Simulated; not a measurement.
# How fast states decay through RbSBrO2, part 2 of 2

Wanted: the relaxed cell of RbSBrO2, its band edges and its decay constants. It is built by putting Br for F in the RbSO2F structure of space group P2_1/m, with the volume rescaled by atomic radii. The parent structure comes from the Materials Project.

r2SCAN DFT, plane waves, PAW files (the session's first sound run).

So far, gap on the k-mesh (eV): step 3 (the bulk crystal and its band edges, r2SCAN) 2.10; step 4 (decaying states in the gap, plane (001), r2SCAN) 2.09; step 7 (band edges at another level, cutoff 420 eV, PBEsol) 1.86; step 8 (complex bands at another level, cutoff 420 eV, PBEsol) 1.85.

The structure was built from a prototype and need not be the compound's stable phase.

## Step 9: A check of the settings

This step: r2SCAN DFT, plane waves, PAW files; complex bands by layer matching along the plane's normal; changed: output.transmission.e_range = [-5, 2], output.transmission.de = 0.05.

This run repeats an earlier one, its twin (the complex run, plane (001)), with two settings changed (output.transmission.e_range, output.transmission.de; files written aside). It is meant to test what the energy window and step decide. Where the input is shown as a difference, that is against the step before, not the twin.

File input.yaml:

```yaml
crystal:
  lattice:
    - [5.354630978, 0.0, 0.0]
    - [0.0, 6.137917455, 0.0]
    - [-0.321122831, 0.0, 7.550060626]
  atoms:
    - { symbol: Rb, position: [0.7454843965, 0.75, 0.7184734405] }
    - { symbol: Rb, position: [0.2545156035, 0.25, 0.2815265595] }
    - { symbol: S, position: [0.7397113716, 0.75, 0.236130294] }
    - { symbol: S, position: [0.2602886284, 0.25, 0.763869706] }
    - { symbol: O, position: [0.7405998621, 0.5518420671, 0.3440364057] }
    - { symbol: O, position: [0.2594001379, 0.0518420671, 0.6559635943] }
    - { symbol: O, position: [0.2594001379, 0.4481579329, 0.6559635943] }
    - { symbol: O, position: [0.7405998621, 0.9481579329, 0.3440364057] }
    - { symbol: Br, position: [0.7434352354, 0.25, 0.9150460716] }
    - { symbol: Br, position: [0.2565647646, 0.75, 0.0849539284] }
kpoints:
  mp_grid: { grid: [4, 4, 4] }
scf:
  occupations: { method: fixed }
hamiltonian:
  xc: r2scan
output:
  eigenvalues: true
  transmission:
    leads: [[0, 0]]
    kpoints: [[0.0, 0.0], [-0.5, 0.0]]
    e_range: [-5, 2]
    de: 0.05
```

Launch:

```sh
> dft run input.yaml --threads 2 --pin off --max-ram 4096MiB --backend cpu --events-out ev --progress --plain --runs-dir out
```

It took 4.9 min on 2 threads of Arm Neoverse V2, shared host; peak memory 2.1 GiB; 8.4 min of CPU time.

Numbers from this step:

```
free energy                                               : -16231.8985 eV
Fermi energy                                              : 2.090 eV
gap on the k-mesh                                         : 2.091 eV
level to which the leads are filled                       : 1.045 eV from the Fermi level
decay constant at the filling level, zone centre          : 0.6402 Å⁻¹
decay constant at the filling level, slowest listed point : 0.6402 Å⁻¹
```

K parallel (0, 0); values up to 1.5 1/Å, a degenerate pair printed once or twice; energies at which all values exceed this have no row. Table of Im kz of the slowest decaying states by energy, zero at the highest filled level on the SCF mesh:

```csv
energy (eV),decay 1 (Å⁻¹),decay 2 (Å⁻¹),decay 3 (Å⁻¹),decay 4 (Å⁻¹)
-5.0000,0.545,0.615,0.744,0.882
-4.7500,0.560,0.628,0.745,0.872
-4.5000,0.568,0.636,0.740,0.859
-4.2500,0.572,0.641,0.731,0.843
-4.0000,0.570,0.643,0.716,0.825
-3.7500,0.565,0.641,0.696,0.804
-3.5000,0.556,0.632,0.672,0.731
-3.2500,0.0992,0.543,0.608,0.648
-3.0000,0.451,0.525,0.554,0.625
-2.7500,0.398,0.468,0.495,0.587
-2.5000,0.142,0.266,0.464,0.520
-2.2500,0.213,0.402,0.468,0.654
-2.0000,0.239,0.406,0.478,0.577
-1.7500,0.0925,0.392,0.458,0.586
-1.5000,0.165,0.370,0.615,0.668
-1.2500,0.106,0.273,0.329,0.582
-1.0000,0.370,0.413,0.619,0.648
-0.7500,0.462,0.462,0.653,0.713
-0.5000,0.514,0.620,0.665,0.734
-0.2500,0.551,0.674,0.689,0.746
0.0000,0.579,0.679,0.739,0.754
0.2500,0.600,0.681,0.759,0.780
0.5000,0.618,0.679,0.761,0.815
0.7500,0.632,0.676,0.761,0.811
1.0000,0.640,0.674,0.757,0.805
1.2500,0.640,0.676,0.751,0.808
1.5000,0.638,0.677,0.740,0.812
1.7500,0.634,0.677,0.726,0.817
2.0000,0.628,0.677,0.705,0.823
```

K parallel (-0.5, 0); values up to 1.5 1/Å, a degenerate pair printed once or twice; energies at which all values exceed this have no row. Table of Im kz of the slowest decaying states by energy, zero at the highest filled level on the SCF mesh:

```csv
energy (eV),decay 1 (Å⁻¹),decay 2 (Å⁻¹),decay 3 (Å⁻¹),decay 4 (Å⁻¹)
-5.0000,0.510,0.513,0.771,0.853
-4.7500,0.511,0.516,0.796,0.883
-4.5000,0.507,0.513,0.816,0.913
-4.2500,0.497,0.505,0.832,0.945
-4.0000,0.481,0.490,0.846,0.923
-3.7500,0.456,0.468,0.851,0.856
-3.5000,0.419,0.436,0.779,0.797
-3.2500,0.362,0.385,0.697,0.874
-3.0000,0.247,0.289,0.700,0.881
-2.7500,0.0258,0.531,0.563,0.889
-2.5000,0.141,0.322,0.339,0.901
-2.2500,0.403,0.416,0.916,0.922
-2.0000,0.449,0.476,0.888,0.902
-1.7500,0.477,0.479,0.852,0.877
-1.5000,0.437,0.495,0.799,0.842
-1.2500,0.296,0.432,0.472,0.679
-1.0000,0.352,0.544,0.724,0.742
-0.7500,0.498,0.514,0.543,0.786
-0.5000,0.474,0.530,0.573,0.821
-0.2500,0.385,0.474,0.624,0.847
0.0000,0.160,0.337,0.663,0.808
0.2500,0.503,0.576,0.694,0.772
0.5000,0.627,0.720,0.758,0.868
0.7500,0.665,0.685,0.721,0.742
1.0000,0.655,0.684,0.722,0.761
1.2500,0.633,0.659,0.713,0.778
1.5000,0.595,0.632,0.686,0.793
1.7500,0.529,0.599,0.642,0.782
2.0000,0.365,0.548,0.568,0.779
```

The least decay constant is 0.640 Å⁻¹ against 0.640 Å⁻¹ in the twin: no change within 1 %, at 2.5 times the CPU time.

## Step 10: Summary of results

- band gap: 2.09 eV
- least decay constant at mid-gap, normal to (001): 0.640 Å⁻¹
- least decay constant at mid-gap, normal to (010): 0.513 Å⁻¹
- least decay constant on a mesh, normal to (001): 0.626 Å⁻¹
- least decay constant, PBEsol: 0.616 Å⁻¹

**Reading.** With r2SCAN, the slowest decay at the wavevectors tried is κ = 0.513 Å⁻¹, normal to (010). Through such a film the transmission near mid-gap falls as exp(−2κd), a factor of ten every 2.2 Å. The decay depends on direction: 1.2 times faster normal to (001). A free electron under a barrier of half the gap would need a mass of 0.96 mₑ to decay at this rate. With PBEsol the gap goes from 2.09 to 1.85 eV and the decay constant, over the first 2 listed wavevectors, from 0.640 to 0.616 Å⁻¹. The compound is made up by substitution; its stability against other phases and against distortions of the cell's symmetry was not tested. r2SCAN still narrows gaps, if less than LDA and GGA do, so real decay constants are likely larger.

[Logs are printed without paths, hosts, clocks, repeated set-up lines and the standing remarks that a program may print on its own settings, such as how far it seeks lower states.]

[Hosts, paths, dates, database ids (printed as entryN), source tags and the programs' standing remarks are cut or masked in the printed files.]

[New means built here by substitution; the compound itself may be known and measured.]
